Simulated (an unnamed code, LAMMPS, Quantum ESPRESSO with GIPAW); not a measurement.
# What 137Ba, 73Ge and 17O NMR sees in a model germanate glass

The model is a germanate glass of 48 atoms, Ge12Ba6O30, relaxed by DFT.

```csv
atom,surroundings,further,mean bond (Å),bridge angle (°)
Ge1,Ge[4],next 3 Ge,1.770,133
Ge2,Ge[4],next 3 Ge,1.782,131
Ge3,Ge[4],next 4 Ge,1.774,130
Ge4,Ge[5],next 5 Ge,1.859,134
Ge5,Ge[4],next 2 Ge,1.803,123
Ge6,Ge[4],next 3 Ge,1.776,129
Ge7,Ge[4],next 2 Ge,1.787,126
Ge8,Ge[4],next 3 Ge,1.796,131
Ge9,Ge[4],next 3 Ge,1.784,134
Ge10,Ge[4],next 3 Ge,1.786,129
Ge11,Ge[4],next 4 Ge,1.777,130
Ge12,Ge[4],next 3 Ge,1.786,129
Ba13,Ba[9],-,2.891,-
Ba14,Ba[5],-,2.695,-
Ba15,Ba[8],-,2.823,-
Ba16,Ba[6],-,2.720,-
Ba17,Ba[6],-,2.795,-
Ba18,Ba[8],-,2.958,-
O19,bridging Ge-O-Ge,near 1 Ba,1.806,127
O20,non-bridging Ge-O,near 2 Ba,1.718,-
O21,non-bridging Ge-O,near 3 Ba,1.741,-
O22,non-bridging Ge-O,near 1 Ba,1.699,-
O23,non-bridging Ge-O,near 3 Ba,1.774,-
O24,bridging Ge-O-Ge,near 1 Ba,1.821,127
O25,non-bridging Ge-O,near 2 Ba,1.728,-
O26,bridging Ge-O-Ge,near 1 Ba,1.818,137
O27,bridging Ge-O-Ge,near 1 Ba,1.831,119
O28,bridging Ge-O-Ge,near 2 Ba,1.833,123
O29,non-bridging Ge-O,near 2 Ba,1.732,-
O30,bridging Ge-O-Ge,-,1.766,135
O31,non-bridging Ge-O,near 2 Ba,1.719,-
O32,bridging Ge-O-Ge,near 1 Ba,1.825,142
O33,bridging Ge-O-Ge,-,1.760,145
O34,bridging Ge-O-Ge,-,1.797,141
O35,bridging Ge-O-Ge,near 1 Ba,1.793,143
O36,bridging Ge-O-Ge,-,1.769,125
O37,bridging Ge-O-Ge,near 1 Ba,1.812,135
O38,bridging Ge-O-Ge,near 2 Ba,1.818,123
O39,non-bridging Ge-O,near 2 Ba,1.713,-
O40,non-bridging Ge-O,near 2 Ba,1.735,-
O41,bridging Ge-O-Ge,near 1 Ba,1.831,127
O42,bridging Ge-O-Ge,near 2 Ba,1.863,122
O43,bridging Ge-O-Ge,near 1 Ba,1.811,116
O44,bridging Ge-O-Ge,near 1 Ba,1.802,129
O45,non-bridging Ge-O,near 3 Ba,1.725,-
O46,non-bridging Ge-O,near 2 Ba,1.739,-
O47,bridging Ge-O-Ge,near 1 Ba,1.799,140
O48,bridging Ge-O-Ge,near 1 Ba,1.825,124
```

Estimate the calculated NMR parameters of the sites listed (PBE; shieldings by GIPAW, field gradients by a separate PAW run).

σ_iso holds no macroscopic shape term. C_Q is for 137Ba, 73Ge and 17O.

```csv
atom,σ_iso (ppm),span (ppm),C_Q (MHz),η_Q
Ge1,1329,341,41.5,0.46
Ge2,1355,400,54.9,0.15
Ge3,1360,183,-26.9,0.78
Ge4,1470,208,-16.83,0.75
Ge5,1314,390,46.3,0.91
Ge6,1340,210,33.3,0.32
Ge7,1295,413,50.9,0.85
Ge8,1340,246,35.1,0.61
Ge9,1331,218,30.8,0.35
Ge10,1349,295,37.5,0.38
Ge11,1376,235,33.7,0.52
Ge12,1338,334,44.1,0.51
Ba13,5015,153,-54.9,0.61
Ba14,5107,314,-62.1,0.91
Ba15,5031,491,113.7,0.53
Ba16,5030,285,63.2,0.17
Ba17,5122,240,55.7,0.30
Ba18,5248,410,62.7,0.54
O19,126.7,-,-7.28,0.72
O20,49.9,-,-6.64,0.10
O21,59.3,-,-6.93,0.07
O22,31.3,-,-7.34,0.13
O23,-15.3,-,-6.05,0.21
O24,125.2,-,-7.07,0.85
O25,27.5,-,-7.42,0.32
O26,77.6,-,-7.76,0.46
O27,110.2,-,-6.36,0.88
O28,89.1,-,-6.11,0.76
O29,1.5,-,-6.25,0.20
O30,138.8,-,-7.72,0.71
O31,41.5,-,-7.39,0.07
O32,85.0,-,-8.72,0.34
O33,153.7,-,-8.81,0.44
O34,142.6,-,-8.63,0.34
O35,112.6,-,-8.53,0.48
O36,139.4,-,-7.22,0.78
O37,125.7,-,-7.57,0.49
O38,105.4,-,-6.84,0.53
O39,53.6,-,-7.44,0.18
O40,28.1,-,-6.89,0.24
O41,99.0,-,-7.08,0.89
O42,108.7,-,-7.43,0.61
O43,80.2,-,-6.69,0.90
O44,108.3,-,-7.03,0.69
O45,59.6,-,-7.00,0.26
O46,60.5,-,-7.00,0.10
O47,123.4,-,-7.91,0.58
O48,50.1,-,-7.42,0.62
```

The 137Ba classes overlap, and bond length explains only part of their spread (correlation with the shift (read from the shieldings) -0.44 over 6 atoms). Higher coordination shields Ge: the mean shift (read from the shieldings) drops by 131 ppm for each further neighbour, judged on single atoms in some classes. Non-bridging oxygens have smaller couplings than bridging ones (mean P_Q 7.0 against 8.0 MHz). A cell this small, quenched at 20 K/ps, samples local units but gives no reliable shares of them. Strain and the lack of motion tend to raise the couplings of tetrahedral and modifier sites above measured ones. In tests on four oxide crystals this set-up gave field gradients 4 to 9 % above those of a second PAW code at oxygen, and 6 % below at Al in corundum. Spin-orbit coupling is missing, which matters for the heavy atoms and their light neighbours. Semilocal functionals place the empty d states of Ba too low, which deshields neighbouring O and F too much. The response used a single k-point, (¼, ¼, ¼). In tests on three oxide cells of about 25 atoms that left errors of 1 to 3.5 ppm on Si and Al, under 1 ppm on B, Li and H and 5 to 12 ppm on O (r.m.s., against a shifted 2×2×2 mesh); other nuclei were not tested. Spans missed by up to 10 ppm on Si and Al and by tens of ppm on O, so none are given for anions.

Measured cost of this study's runs, whether or not they are used above (PBE, BaGe2O5, 48 atoms), on shared hosts:

| program | run | k-mesh | cutoff | hardware | wall time |
| --- | --- | --- | --- | --- | --- |
| unnamed code | SCF and fields at the nuclei | 2×2×2 | 420 eV | 4 threads of Arm Neoverse V1 | 76 s |

Each time is that of one step. Some steps read the files of earlier runs, which need not all be listed here.

[Logs are printed without paths, hosts, clocks, repeated set-up lines and the standing remarks that a program may print on its own settings, such as how far it seeks lower states.]

[Hosts, paths, dates, database ids (printed as entryN), source tags and the programs' standing remarks are cut or masked in the printed files.]

[Where a shifted k mesh is named, it is that of the shielding runs; field gradients and relaxations by the unnamed code can have run on the unshifted mesh.]

[This study's Quantum ESPRESSO runs used a patched development version (8.0dev).]
